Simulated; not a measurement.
# The stack of Ti2CO2 MXene under 2H-CrS2, upper layer turned by 180° under a gate, part 2 of 2

How does the stack of Ti2CO2 MXene under 2H-CrS2, upper layer turned by 180° take up charge from its gate?

Plane-wave DFT, PBE-D3(BJ), built-in PAW.

So far. Step 7 (Gated layer, added electrons -2×10¹³ per cm²): Against the uncharged case this takes -1.90 V.

## Step 8: Gated layer, added electrons 6×10¹³ per cm²

The input, input.yaml:

```yaml
crystal:
  lattice:
    - [3.0099223323, 0.0, 0.0]
    - [-1.5049611662, 2.6066692032, 0.0]
    - [0.0, 0.0, 50.7879670538]
  atoms:
    - { symbol: O, position: [0.3333333333, 0.6666666667, 0.399700976] }
    - { symbol: Ti, position: [0.6666666667, 0.3333333333, 0.4177045785] }
    - { symbol: C, position: [0.0, 0.0, 0.4433210192] }
    - { symbol: Ti, position: [0.3333333333, 0.6666666667, 0.468901746] }
    - { symbol: O, position: [0.6666666667, 0.3333333333, 0.4868873235] }
    - { symbol: S, position: [0.0, 0.0, 0.5423968496] }
    - { symbol: Cr, position: [0.3333333333, 0.6666666667, 0.5713033769] }
    - { symbol: S, position: [0.0, 0.0, 0.600299024] }
  periodic: [true, true, false]
  symmetry: { detect: true }
total_charge: -0.047075
kpoints:
  mp_grid: { grid: [42, 42, 1] }
  band_path:
    path: [[0, 0, 0], [0.5, 0, 0], [0.33333333, 0.33333333, 0], [0, 0, 0]]
    npoints: 16
hamiltonian:
  xc: pbe
  dispersion: d3bj
scf:
  occupations: { method: fermi_dirac, width: 0.05 }
  convergence: { dr2_threshold: 1.0e-10 }
output:
  forces: true
  eigenvalues: true
  dos: { projected: true, e_range: [-3, 3], de: 0.01 }
  write_potential: true
  write_density: true
  volumetric_format: npy
  elf: true
external_charges:
  - { charge: 0, barrier: 10, axis: 3, height: 34.988, sigma: 0.25 }
  - { charge: 0.047075, axis: 3, height: 36.488, sigma: 0.5 }
```

Run with:

```console
> dft run input.yaml --threads 8 --pin off --max-ram 12288MiB --backend cpu --events-out ev --progress --plain --runs-dir out
```

Run time: 2.5 min. Hardware: 8 threads of Intel Xeon Platinum 8259CL at 2.50GHz (Skylake/Cascade Lake), shared host; peak memory 2.5 GiB; 19 min of CPU time.

Against the uncharged case this takes +6.13 V.

## Step 9: Gated layer, added electrons -6×10¹³ per cm²

input.yaml: that of step 8 with these lines changed.

```diff
@@ -16,3 +16,3 @@
   symmetry: { detect: true }
-total_charge: -0.047075
+total_charge: 0.047075
 kpoints:
@@ -38,2 +38,2 @@
   - { charge: 0, barrier: 10, axis: 3, height: 34.988, sigma: 0.25 }
-  - { charge: 0.047075, axis: 3, height: 36.488, sigma: 0.5 }
+  - { charge: -0.047075, axis: 3, height: 36.488, sigma: 0.5 }
```

Elapsed: 3.8 min, on 8 threads; peak memory 2.5 GiB; 29 min of CPU time.

The density of states has structure finer than the step of the table below, so its rows give means over 0.2 eV, whole bins alone (the curve runs from -3 to 1.99 eV). Peaks (eV: height): -2.05: 12.2, -1.60: 10.6, 1.44: 11.7, 1.56: 29.1, 1.59: 25.8, 1.66: 20.7, 1.78: 15.9.

The density of states by energy, zero at the Fermi level; means over each step:

```
energy (eV)  density of states (states/eV a cell)
       -2.8                                  4.46
       -2.6                                  4.43
       -2.4                                  3.91
       -2.2                                  4.31
       -2.0                                  6.11
       -1.8                                  5.20
       -1.6                                  7.50
       -1.4                                  4.59
       -1.2                                  4.26
       -1.0                                  2.48
       -0.8                                  2.45
       -0.6                                  3.56
       -0.4                                  3.00
       -0.2                                  2.16
        0.0                                 0.731
        0.2                                 0.468
        0.4                                  1.67
        0.6                                  3.75
        0.8                                  2.83
        1.0                                  1.89
        1.2                                  2.87
        1.4                                  6.96
        1.6                                  15.8
        1.8                                  9.24
```

Against the uncharged case this takes -5.58 V.

## Step 10: The series together

This step: plane-wave DFT, PBE-D3(BJ), built-in PAW; charging by gates.

The potential behind each gate is read from every run and counted from the uncharged case.

Voltage on the gate against the layer's Fermi level, from the uncharged case. The gate voltage by added electrons:

```
added electrons (10¹³ per cm²)  gate voltage (V)
                         -6.00             -5.58
                         -2.00             -1.90
                         -0.50            -0.489
                          0.00                 0
                          0.50             0.524
                          2.00              2.21
                          6.00              6.13
```

Charge step over voltage step between neighbouring densities. The total capacitance by added electrons:

```
added electrons (10¹³ per cm²)  total capacitance (µF/cm²)
                         -4.00                        1.74
                         -1.25                        1.71
                         -0.25                        1.64
                          0.25                        1.53
                          1.25                        1.43
                          4.00                        1.63
```

Work function of the face away from the gate. Work function of the far face against added electrons:

```
added electrons (1e13 /cm²)  work function of the far face (eV)
                      -6.00                                5.76
                      -2.00                                5.75
                      -0.50                                5.72
                       0.00                                5.70
                       0.50                                5.68
                       2.00                                5.63
                       6.00                                5.61
```

By hand: 10¹³ electrons per cm² are 0.001 e/Å², which by Gauss's law end a field of 0.181 V/Å. At 6×10¹³ holes per cm² the field towards a gate is 1.086 V/Å, which over the 6 Å from the outer atoms would drop 6.51 V; the run needs 5.58 V.

## Step 11: A changed input: basis.ecutwfc = "500 eV"

This step: plane-wave DFT, PBE-D3(BJ), built-in PAW.

A run with a changed input: it repeats the earlier run at 0.5 × 10¹³ added electrons per cm² with basis.ecutwfc to 500 eV.

input.yaml: that of step 9 with these lines changed.

```diff
@@ -16,3 +16,3 @@
   symmetry: { detect: true }
-total_charge: 0.047075
+total_charge: -0.003923
 kpoints:
@@ -31,3 +31,2 @@
   eigenvalues: true
-  dos: { projected: true, e_range: [-3, 3], de: 0.01 }
   write_potential: true
@@ -35,5 +34,6 @@
   volumetric_format: npy
-  elf: true
 external_charges:
   - { charge: 0, barrier: 10, axis: 3, height: 34.988, sigma: 0.25 }
-  - { charge: -0.047075, axis: 3, height: 36.488, sigma: 0.5 }
+  - { charge: 0.003923, axis: 3, height: 36.488, sigma: 0.5 }
+basis:
+  ecutwfc: "500 eV"
```

Wall time 4.7 min (8 threads); peak memory 3.1 GiB.

Numbers from this step:

```
energy at zero smearing                                                             : -11576.6032 eV
potential beyond the upper barrier and gate, less the barrier, from the Fermi level : 5.135 eV
```

The electronic bands at the labelled points (eV, zero at the Fermi level):

```
  point  band 30  band 31  band 32  band 33  band 34  band 35  band 36  band 37
      Γ    -1.22    -0.29    -0.19    -0.19     0.49     0.49     1.32     1.32
halfway    -1.68    -1.60    -1.50    -0.83     0.42     1.32     1.38     1.64
      M    -1.86    -1.70    -1.10    -1.00     0.13     1.02     1.36     1.42
halfway    -2.67    -2.38    -1.93    -0.48     0.71     1.01     1.44     1.61
      K    -3.08    -3.04    -2.04    -0.23     0.77     1.02     1.43     1.46
halfway    -2.13    -1.76    -1.29    -0.81     0.62     1.22     1.47     1.50
      Γ    -1.22    -0.29    -0.19    -0.19     0.49     0.49     1.32     1.32
```

```
                                                                                quantity  this run  earlier run  difference
potential beyond the upper barrier and gate, less the barrier, from the Fermi level (eV)     5.135        5.135     -1.7e-4
```

Nothing in the table moves by 0.01 in its unit. The run took 26 SCF cycles against 25.

The path shows an indirect gap of 0.32 eV (valence top at Γ, conduction bottom at M). The least direct gap is 0.68 eV.

## Step 12: Varying the input

Another changed input: it repeats the earlier run at 0.5 × 10¹³ added electrons per cm² with kpoints.mp_grid.shift to [0.5, 0.5, 0.0] and kpoints.mp_grid.grid from [42, 42, 1] to [14, 14, 1].

input.yaml: that of step 11 with these lines changed.

```diff
@@ -18,3 +18,3 @@
 kpoints:
-  mp_grid: { grid: [42, 42, 1] }
+  mp_grid: { grid: [14, 14, 1], shift: [0.5, 0.5, 0.0] }
   band_path:
@@ -37,3 +37 @@
   - { charge: 0.003923, axis: 3, height: 36.488, sigma: 0.5 }
-basis:
-  ecutwfc: "500 eV"
```

The job ended after 83 s (8 threads; peak memory 1.5 GiB).

```
                                                                                quantity  this run  earlier run  difference
potential beyond the upper barrier and gate, less the barrier, from the Fermi level (eV)     5.133        5.135     -0.0014
```

Nothing in the table moves by 0.01 in its unit. The run took 24 SCF cycles against 25.

The change did no harm here.

## Step 13: What came out

```yaml
gap_with_uncharged_gates: 0.310 eV
gate_voltage_at_6x1e13_holes_per_cm2: -5.58 V
gate_voltage_at_6x1e13_electrons_per_cm2: +6.13 V
total_capacitance_near_4x1e13_holes_per_cm2: 1.74 µF/cm²
```

What this shows: Putting 6×10¹³ holes per cm² on the layer takes -5.58 V on the gate; how far the Fermi level moves against the bands is taken for single layers without spin and with an even electron count alone. Between the first holes and the first electrons the voltage runs over 1.01 V: the drop across the plates for that charge, plus the way of the Fermi level through the region of the 0.31 eV gap. The zero of the voltage lies where the smearing puts the uncharged Fermi level. Plates 6 Å apart would give 1.48 µF/cm² in vacuum; the computed total runs from 1.4 to 1.74 µF/cm². A value over that of the plates means that the screening charge has its centre outside the outer atoms; a low density of states works the other way. Few carriers sample few k-points, so the slopes at the lowest densities depend on the mesh and on the temperature. The gates are charged sheets behind model barriers, not atoms. The first relaxation ran with spin and lost its moment, and the later runs have none; other magnetic states were not tried. The MXene's terminations sit over the metal atoms of its far layer; the site over carbon or nitrogen, which some compounds prefer, was not run.

[Logs are printed without paths, hosts, clocks, repeated set-up lines and the standing remarks that a program may print on its own settings, such as how far it seeks lower states.]

[Hosts, paths, dates, database ids (printed as entryN), source tags and the programs' standing remarks are cut or masked in the printed files.]

[Maps of the electrostatic potential energy from the program leave out the sawtooth potential of an applied field or a dipole correction, so their vacuum need not be flat; planar profiles and work functions include it.]
